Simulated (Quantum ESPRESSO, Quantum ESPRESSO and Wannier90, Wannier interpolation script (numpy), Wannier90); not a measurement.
## Spin Hall response of 1T TiSSe monolayer

Wanted: a Wannier model of 1T TiSSe monolayer with spin–orbit coupling and its spin Hall conductivity.

Calculated with Quantum ESPRESSO and Wannier90; PBE, plane waves, spinors with spin–orbit coupling; Wannier interpolation.

**1. The structure**

The cell holds 3 atoms: 1 Ti, 1 S and 1 Se. Cell: a = 3.739 Å, b = 3.739 Å, c = 16.140 Å, α = 90.0°, β = 90.0°, γ = 120.0°. own sheet built from covalent radii, 13 A of vacuum; start for a relaxation. Vacuum lies along c.

Structure file:

```cif
data_structure
_symmetry_space_group_name_H-M 'P 1'
_symmetry_Int_Tables_number 1
_cell_length_a 3.7387
_cell_length_b 3.7387
_cell_length_c 16.1400
_cell_angle_alpha 90.000
_cell_angle_beta 90.000
_cell_angle_gamma 120.000
_cell_volume 195.38
loop_
_atom_site_label
_atom_site_type_symbol
_atom_site_fract_x
_atom_site_fract_y
_atom_site_fract_z
_atom_site_occupancy
Ti1 Ti 0.00000 0.00000 0.50517 1
S2 S 0.33333 0.66667 0.59463 1
Se3 Se 0.66667 0.33333 0.40020 1
```

 

**2. Coarse relaxation**

The built sheet is only a guess, so atoms and in-plane cell are relaxed first, cheaply: no spin–orbit coupling and a coarse mesh. The height of the cell is held.

Contents of relax.in:

```
&control
  calculation = 'vc-relax', prefix = 'w', outdir = './tmp', pseudo_dir = './pseudo', forc_conv_thr = 2e-03, etot_conv_thr = 1e-5, nstep = 45
/
&system
  ibrav = 0, nat = 3, ntyp = 3
  ecutwfc = 77
  occupations = 'smearing', smearing = 'fd', degauss = 0.003675
/
&electrons
  conv_thr = 1e-09, mixing_beta = 0.4, electron_maxstep = 100
/
&ions
/
&cell
  cell_dofree = '2Dxy', press_conv_thr = 2.0
/
CELL_PARAMETERS angstrom
 3.7387000000 0.0000000000 0.0000000000
 -1.8693500000 3.2378090000 0.0000000000
 0.0000000000 0.0000000000 16.1400000000
ATOMIC_SPECIES
 Ti 1.0 Ti.upf
 S 1.0 S.upf
 Se 1.0 Se.upf
ATOMIC_POSITIONS crystal
 Ti 0.0000000000 0.0000000000 0.5051670000
 S 0.3333333300 0.6666666700 0.5946337400
 Se 0.6666666700 0.3333333300 0.4001992600
K_POINTS automatic
 5 5 1 0 0 0
```

Command:

```sh
$ OMP_NUM_THREADS=1 mpirun -n 4 pw.x -nk 4 -in relax.in > relax.out
```

Output:

```text
[excerpt: banner, timings and solver notes left out]
Program PWSCF v.7.5 starts
     bravais-lattice index     =            0
     lattice parameter (alat)  =       7.0651  a.u.
     unit-cell volume          =    1318.4752 (a.u.)^3
     number of atoms/cell      =            3
     number of atomic types    =            3
     number of electrons       =        34.00
     number of Kohn-Sham states=           21
[...]
Called by electrons:
     Called by c_bands:
     Called by *egterg:
     Called by h_psi:
                                        0.00s GPU  (    1720 calls)
     General routines
     Parallel routines
=------------------------------------------------------------------------------=
   JOB DONE.
=------------------------------------------------------------------------------=
=------------------------------------------------------------------------------=
   JOB DONE.
=------------------------------------------------------------------------------=
[key lines of the parts left out:]
!    total energy              =    -383.52196050 Ry
the Fermi energy is    -0.1009 ev
convergence has been achieved in  14 iterations
```

Wall time 2.6 min (4 MPI ranks of Arm Neoverse V2, shared host).

Over 14 geometries the lattice constant goes from 3.739 to 3.458 Å and the thickness between the outer atoms from 3.14 to 2.99 Å; the total force ends at 0.0043 eV/Å.

**3. Relaxation**

A finer mesh and a tighter force limit finish the relaxation; a new start also renews the basis for the changed cell.

Contents of relax.in:

```
&control
  calculation = 'vc-relax', prefix = 'w', outdir = './tmp', pseudo_dir = './pseudo', forc_conv_thr = 4e-04, etot_conv_thr = 1e-5, nstep = 45
/
&system
  ibrav = 0, nat = 3, ntyp = 3
  ecutwfc = 77
  occupations = 'smearing', smearing = 'fd', degauss = 0.003675
/
&electrons
  conv_thr = 1e-09, mixing_beta = 0.4, electron_maxstep = 100
/
&ions
/
&cell
  cell_dofree = '2Dxy', press_conv_thr = 0.5
/
CELL_PARAMETERS angstrom
 3.4584958548 0.0000000000 0.0000000000
 -1.7292479274 2.9951452691 0.0000000000
 0.0000000000 0.0000000000 16.1400000000
ATOMIC_SPECIES
 Ti 1.0 Ti.upf
 S 1.0 S.upf
 Se 1.0 Se.upf
ATOMIC_POSITIONS crystal
 Ti -0.0000000000 -0.0000000000 0.5060085451
 S 0.3333333333 0.6666666667 0.5897291162
 Se 0.6666666667 0.3333333333 0.4042623387
K_POINTS automatic
 7 7 1 0 0 0
```

Output:

```text
[excerpt: banner, timings and solver notes left out]
[banner, memory and clock lines left out]
     bravais-lattice index     =            0
     lattice parameter (alat)  =       6.5356  a.u.
     unit-cell volume          =    1128.2498 (a.u.)^3
     number of atoms/cell      =            3
     number of atomic types    =            3
     number of electrons       =        34.00
     number of Kohn-Sham states=           21
[...]
total   stress  (Ry/bohr**3)                   (kbar)     P=       -0.25
   0.00000248   0.00000000  -0.00000000            0.36        0.00       -0.00
   0.00000000   0.00000248   0.00000000            0.00        0.36        0.00
   0.00000000   0.00000000  -0.00001013            0.00        0.00       -1.49
     XML data file, charge density, pseudopotentials, collected wavefunctions
                                        0.00s GPU  (     556 calls)
                                        0.00s GPU  (     556 calls)
[key lines of the parts left out:]
!    total energy              =    -383.52449249 Ry
the Fermi energy is    -0.1280 ev
convergence has been achieved in  16 iterations
```

Run time: 51 s. Hardware: 4 MPI ranks.

Over 4 geometries the lattice constant goes from 3.458 to 3.458 Å and the thickness between the outer atoms from 2.99 to 2.98 Å; the total force ends at 0.0084 eV/Å.

**4. SCF on spinors**

Without spin–orbit coupling the spin Hall conductivity of a non-magnetic crystal vanishes, so the run uses two-component states. It also sets the energy scale for the windows of the Wannier step.

Contents of scf.in:

```
&control
  calculation = 'scf', prefix = 'w', outdir = './tmp', pseudo_dir = './pseudo'
/
&system
  ibrav = 0, nat = 3, ntyp = 3
  ecutwfc = 73
  occupations = 'smearing', smearing = 'fd', degauss = 0.003675
  nbnd = 49
  noncolin = .true., lspinorb = .true.
/
&electrons
  conv_thr = 1e-09, mixing_beta = 0.4, mixing_mode = 'plain', electron_maxstep = 100
/
CELL_PARAMETERS angstrom
 3.45807960 0.00000000 0.00000000
 -1.72903980 2.99478478 0.00000000
 0.00000000 0.00000000 16.14000000
ATOMIC_SPECIES
 Ti 1.0 Ti.upf
 S 1.0 S.upf
 Se 1.0 Se.upf
ATOMIC_POSITIONS crystal
 Ti -0.00000000 -0.00000000 0.50591456
 S 0.33333333 0.66666667 0.58947384
 Se 0.66666667 0.33333333 0.40461160
K_POINTS automatic
 7 7 1 0 0 0
```

Command:

```sh
$ OMP_NUM_THREADS=1 mpirun -n 4 pw.x -nk 4 -in scf.in > scf.out
```

Output:

```text
[excerpt: banner, timings and solver notes left out]
[banner, memory and clock lines left out]
     bravais-lattice index     =            0
     lattice parameter (alat)  =       6.5348  a.u.
     unit-cell volume          =    1127.9783 (a.u.)^3
     number of atoms/cell      =            3
     number of atomic types    =            3
     number of electrons       =        34.00
     number of Kohn-Sham states=           49
     kinetic-energy cutoff     =      73.0000  Ry
     charge density cutoff     =     292.0000  Ry
     scf convergence threshold =      1.0E-09
     mixing beta               =       0.4000
     number of iterations used =            8  plain     mixing
     Exchange-correlation= PBE
                           (   1   4   3   4   0   0   0)
     Non magnetic calculation with spin-orbit
     celldm(1)=   6.534823  celldm(2)=   0.000000  celldm(3)=   0.000000
     celldm(4)=   0.000000  celldm(5)=   0.000000  celldm(6)=   0.000000
     crystal axes: (cart. coord. in units of alat)
               a(1) = (   1.000000   0.000000   0.000000 )
               a(2) = (  -0.500000   0.866025   0.000000 )
               a(3) = (   0.000000   0.000000   4.667330 )
     reciprocal axes: (cart. coord. in units 2 pi/alat)
               b(1) = (  1.000000  0.577350 -0.000000 )
               b(2) = (  0.000000  1.154701  0.000000 )
               b(3) = (  0.000000 -0.000000  0.214255 )
     PseudoPot. # 1 for Ti read from file:
     ./pseudo/Ti.upf
     Pseudo is Norm-conserving + core correction, Zval = 12.0
     Generated using ONCVPSP code by D. R. Hamann
     PseudoPot. # 2 for S  read from file:
     ./pseudo/S.upf
     Pseudo is Norm-conserving + core correction, Zval =  6.0
     Generated using ONCVPSP code by D. R. Hamann
     PseudoPot. # 3 for Se read from file:
     ./pseudo/Se.upf
     Pseudo is Norm-conserving + core correction, Zval = 16.0
     Generated using ONCVPSP code by D. R. Hamann
     atomic species   valence    mass     pseudopotential
     Ti               12.00     1.00000     Ti( 1.00)
     S                 6.00     1.00000     S ( 1.00)
     Se               16.00     1.00000     Se( 1.00)
      6 Sym. Ops. (no inversion) found
   Cartesian axes
     site n.     atom                  positions (alat units)
         1        Ti     tau(   1) = (   0.0000000   0.0000000   2.3612704  )
[... cut ...]
     3.2887   3.2895   3.4498   3.4531   5.7546   5.7563   6.2200   6.2284
     7.4433
          k = 0.1429 0.2474 0.0000 ( 11849 PWs)   bands (ev):
   -57.7789 -57.7789 -47.9111 -47.9111 -47.8678 -47.8677 -47.0257 -47.0256
   -46.9906 -46.9905 -46.9694 -46.9692 -34.4620 -34.4602 -33.8179 -33.8159
   -33.7908 -33.7907 -13.2116 -13.2099 -12.5417 -12.5396  -4.0849  -4.0809
    -3.9535  -3.9477  -3.0084  -2.9521  -2.5235  -2.4909  -1.6186  -1.5815
    -1.2029  -1.1114   0.5508   0.5622   1.0344   1.0986   1.5400   1.5762
     2.6865   2.7119   2.8529   2.8718   5.7240   5.7316   6.0885   6.0902
     7.1800
          k = 0.1429 0.4124 0.0000 ( 11890 PWs)   bands (ev):
   -57.7752 -57.7752 -47.9110 -47.9109 -47.8677 -47.8675 -47.0254 -47.0254
   -46.9907 -46.9905 -46.9691 -46.9690 -34.4772 -34.4752 -33.8444 -33.8420
   -33.7928 -33.7922 -12.6321 -12.6294 -12.3259 -12.3250  -4.6100  -4.5999
    -4.1204  -4.0986  -3.2253  -3.1596  -3.0081  -2.9916  -2.1143  -2.0746
    -1.7885  -1.7129   0.4890   0.5124   1.2262   1.2521   1.5584   1.5669
     2.6279   2.6436   3.3617   3.3668   6.4128   6.4211   6.9809   6.9897
     7.4287
          k = 0.1429 0.5774 0.0000 ( 11895 PWs)   bands (ev):
   -57.7736 -57.7736 -47.9108 -47.9107 -47.8676 -47.8675 -47.0251 -47.0251
   -46.9907 -46.9905 -46.9689 -46.9688 -34.4841 -34.4822 -33.8562 -33.8535
   -33.7933 -33.7926 -12.3607 -12.3570 -12.1892 -12.1874  -5.1439  -5.1416
    -4.2840  -4.2609  -3.1384  -3.1110  -2.9358  -2.8414  -2.2866  -2.2247
    -2.1597  -2.0383   0.4388   0.4616   1.3321   1.3433   1.5388   1.5564
     2.8302   2.8441   3.4677   3.4784   6.4143   6.4213   6.5970   6.6241
     8.0755
          k = 0.2857 0.4949 0.0000 ( 11931 PWs)   bands (ev):
   -57.7731 -57.7731 -47.9109 -47.9107 -47.8678 -47.8676 -47.0252 -47.0251
   -46.9908 -46.9905 -46.9691 -46.9689 -34.4853 -34.4826 -33.8562 -33.8520
   -33.7984 -33.7972 -12.3078 -12.3012 -12.1537 -12.1501  -4.6219  -4.5981
    -4.3125  -4.2666  -3.6935  -3.6702  -2.9622  -2.8634  -2.6634  -2.6291
    -2.3258  -2.2554   0.9031   0.9218   1.2384   1.2434   1.4434   1.4647
     2.6005   2.6210   3.2858   3.2996   6.9552   6.9618   7.2404   7.2444
     7.8061
     the Fermi energy is    -0.1240 ev
!    total energy              =    -383.46449252 Ry
     estimated scf accuracy    <          5.5E-11 Ry
     smearing contrib. (-TS)   =      -0.00061524 Ry
     internal energy E=F+TS    =    -383.46387727 Ry
     The total energy is F=E-TS. E is the sum of the following terms:
     one-electron contribution =   -1257.70520158 Ry
     hartree contribution      =     626.30315913 Ry
     xc contribution           =     -72.18348894 Ry
     ewald contribution        =     320.12165411 Ry
     convergence has been achieved in  12 iterations
     XML data file, charge density, pseudopotentials, collected wavefunctions
                                        0.00s GPU  (     137 calls)
                                        0.00s GPU  (     137 calls)
```

Elapsed: 45 s, on 4 MPI ranks; 3 min of CPU time.

Read from the output:

| Quantity | Value |
| --- | --- |
| Fermi energy | -0.124 eV |

The run, held to time reversal, converged; its Fermi energy lies at -0.12 eV on this program's zero.

**5. Reference path**

A path that lies mostly off the mesh serves as the test of the interpolation.

Contents of bands.in:

```
&control
  calculation = 'bands', prefix = 'w', outdir = './tmp', pseudo_dir = './pseudo', verbosity = 'low'
/
&system
  ibrav = 0, nat = 3, ntyp = 3
  ecutwfc = 73
  occupations = 'smearing', smearing = 'fd', degauss = 0.003675
  nbnd = 49
  noncolin = .true., lspinorb = .true.
/
&electrons
  conv_thr = 1e-09, mixing_beta = 0.4, mixing_mode = 'plain', electron_maxstep = 100, diago_full_acc = .true.
/
CELL_PARAMETERS angstrom
 3.45807960 0.00000000 0.00000000
 -1.72903980 2.99478478 0.00000000
 0.00000000 0.00000000 16.14000000
ATOMIC_SPECIES
 Ti 1.0 Ti.upf
 S 1.0 S.upf
 Se 1.0 Se.upf
ATOMIC_POSITIONS crystal
 Ti -0.00000000 -0.00000000 0.50591456
 S 0.33333333 0.66666667 0.58947384
 Se 0.66666667 0.33333333 0.40461160
K_POINTS crystal_b
4
 0.00000000 0.00000000 0.00000000 10
 0.50000000 -0.00000000 0.00000000 10
 0.33333333 0.33333333 0.00000000 10
 0.00000000 0.00000000 0.00000000 10
```

Command:

```sh
$ OMP_NUM_THREADS=1 mpirun -n 4 pw.x -nk 4 -in bands.in > bands.out
```

Output:

```text
[excerpt: banner, timings and solver notes left out]
[banner, memory and clock lines left out]
     bravais-lattice index     =            0
     lattice parameter (alat)  =       6.5348  a.u.
     unit-cell volume          =    1127.9783 (a.u.)^3
     number of atoms/cell      =            3
     number of atomic types    =            3
     number of electrons       =        34.00
     number of Kohn-Sham states=           49
     kinetic-energy cutoff     =      73.0000  Ry
     charge density cutoff     =     292.0000  Ry
     Exchange-correlation= PBE
[...]
-57.7838 -57.7838 -47.9121 -47.9121 -47.8681 -47.8681 -47.0269 -47.0269
   -46.9908 -46.9908 -46.9699 -46.9699 -34.4429 -34.4429 -33.7927 -33.7927
   -33.7768 -33.7768 -13.8335 -13.8335 -12.7860 -12.7860  -4.7804  -4.7804
    -2.8229  -2.8229  -2.7717  -2.7717  -1.7387  -1.7387   0.1327   0.1327
     0.3074   0.3074   0.3122   0.3122   0.3658   0.3658   0.8571   0.8571
     3.3525   3.3525   3.4642   3.4642   4.6150   4.6150   5.1777   5.1777
     5.9135
     XML data file, pseudopotentials, collected wavefunctions
                                        0.00s GPU  (     849 calls)
                                        0.00s GPU  (     849 calls)
```

It took 2.7 min on 4 MPI ranks.

**6. States on the Wannier mesh**

This interface needs every point of a uniform mesh, without symmetry, and many empty states for the outer window.

Contents of nscf.in:

```
&control
  calculation = 'nscf', prefix = 'w', outdir = './tmp', pseudo_dir = './pseudo', verbosity = 'low'
/
&system
  ibrav = 0, nat = 3, ntyp = 3
  ecutwfc = 73
  occupations = 'smearing', smearing = 'fd', degauss = 0.003675
  nbnd = 112
  noncolin = .true., lspinorb = .true.
  nosym = .true., noinv = .true.
/
&electrons
  conv_thr = 1e-09, mixing_beta = 0.4, mixing_mode = 'plain', electron_maxstep = 100, diago_full_acc = .true.
/
CELL_PARAMETERS angstrom
 3.45807960 0.00000000 0.00000000
 -1.72903980 2.99478478 0.00000000
 0.00000000 0.00000000 16.14000000
ATOMIC_SPECIES
 Ti 1.0 Ti.upf
 S 1.0 S.upf
 Se 1.0 Se.upf
ATOMIC_POSITIONS crystal
 Ti -0.00000000 -0.00000000 0.50591456
 S 0.33333333 0.66666667 0.58947384
 Se 0.66666667 0.33333333 0.40461160
K_POINTS crystal
25
 0.0000000000 0.0000000000 0.0000000000 0.04000000
 0.0000000000 0.2000000000 0.0000000000 0.04000000
 0.0000000000 0.4000000000 0.0000000000 0.04000000
 ... (the rest of the uniform mesh)
```

Command:

```sh
$ OMP_NUM_THREADS=1 mpirun -n 4 pw.x -nk 4 -in nscf.in > nscf.out
```

Output:

```text
[excerpt: banner, timings and solver notes left out]
[banner, memory and clock lines left out]
     bravais-lattice index     =            0
     lattice parameter (alat)  =       6.5348  a.u.
     unit-cell volume          =    1127.9783 (a.u.)^3
     number of atoms/cell      =            3
     number of atomic types    =            3
     number of electrons       =        34.00
     number of Kohn-Sham states=          112
     kinetic-energy cutoff     =      73.0000  Ry
     charge density cutoff     =     292.0000  Ry
[...]
13.6548  13.6585  14.0474  14.0485  14.3318  14.3340  14.5973  14.6029
    15.0041  15.0094  15.3477  15.3486  15.4443  15.4493  15.8987  15.9044
    16.9010  16.9258  17.2173  17.2378  17.5936  17.5968  18.2948  18.3008
    18.6696  18.6845  18.9261  18.9339  19.3723  19.3777  19.8704  19.8767
    20.2436  20.2509  20.4470  20.4481  21.8909  21.9212  22.0750  22.0892
     the Fermi energy is    -0.0963 ev
     (compare with:    -0.1240 eV, computed in scf)
     XML data file, pseudopotentials, collected wavefunctions
                                        0.00s GPU  (     479 calls)
                                        0.00s GPU  (     479 calls)
```

Run time: 6.9 min. Hardware: 4 MPI ranks.

**7. Overlaps, projections and spin matrices**

Overlaps between neighbouring points give spreads and the position operator; the spin matrices serve the spin current.

Contents of pw2wan.in:

```
&inputpp
  outdir = './tmp', prefix = 'w', seedname = 'w'
  write_mmn = .true., write_amn = .true., write_spn = .true., spn_formatted = .true.
/
```

Command:

```sh
$ OMP_NUM_THREADS=1 mpirun -n 4 pw2wannier90.x -in pw2wan.in > pw2wannier90.out
```

Output:

```text
[excerpt: banner, timings and solver notes left out]
[banner, memory and clock lines left out]
     Reading nscf_save data
     ./tmp/w.save/
     IMPORTANT: XC functional enforced from input :
     Exchange-correlation= PBE
                           (   1   4   3   4   0   0   0)
     Any further DFT definition will be discarded
     Please, verify this is what you really want
     Reading collected, re-writing distributed wavefunctions
      Spin CASE ( non-collinear )
  Wannier mode is: standalone
  -----------------
  *** Reading nnkp
  -----------------
[...]
0.000000    0.000000    2.361296  2  1  1    1.000000
[... cut ...]
  *** Compute  A projections
  Number of local k points =       25
  AMN calculated
  ---------------
  *** Compute  M
  ---------------
  Number of local k points =       25
  MMN calculated
  ------------------
  *** Compute  Spin
  ------------------
  Number of local k points =       25
  SPIN calculated
  *** Orbital terms are not computed
  *** SHC terms are not computed
  ----------------
  *** Write bands
  ----------------
  *** Plot info is not printed
  *** Parity info is not printed
  ------------
  *** Stop pp
  ------------
     Internal routines:
     Internal routines:
```

Wall time 43 s (4 MPI ranks).

(Part 1 of 2 ends here.)

[Logs and program files are shortened in this print: banners, set-up blocks, solver, clock and traceback lines can be left out without a mark of their own.]

[Logs are printed without paths, hosts, clocks, repeated set-up lines and the standing remarks that a program may print on its own settings, such as how far it seeks lower states.]

[Hosts, paths, dates, database ids (printed as entryN), source tags and the programs' standing remarks are cut or masked in the printed files.]

[Where a cell is said to come from a database of computed structures, the database is the Materials Project.]

[Lattice constants of own cells that a recipe calls measured were typed without a cited source.]
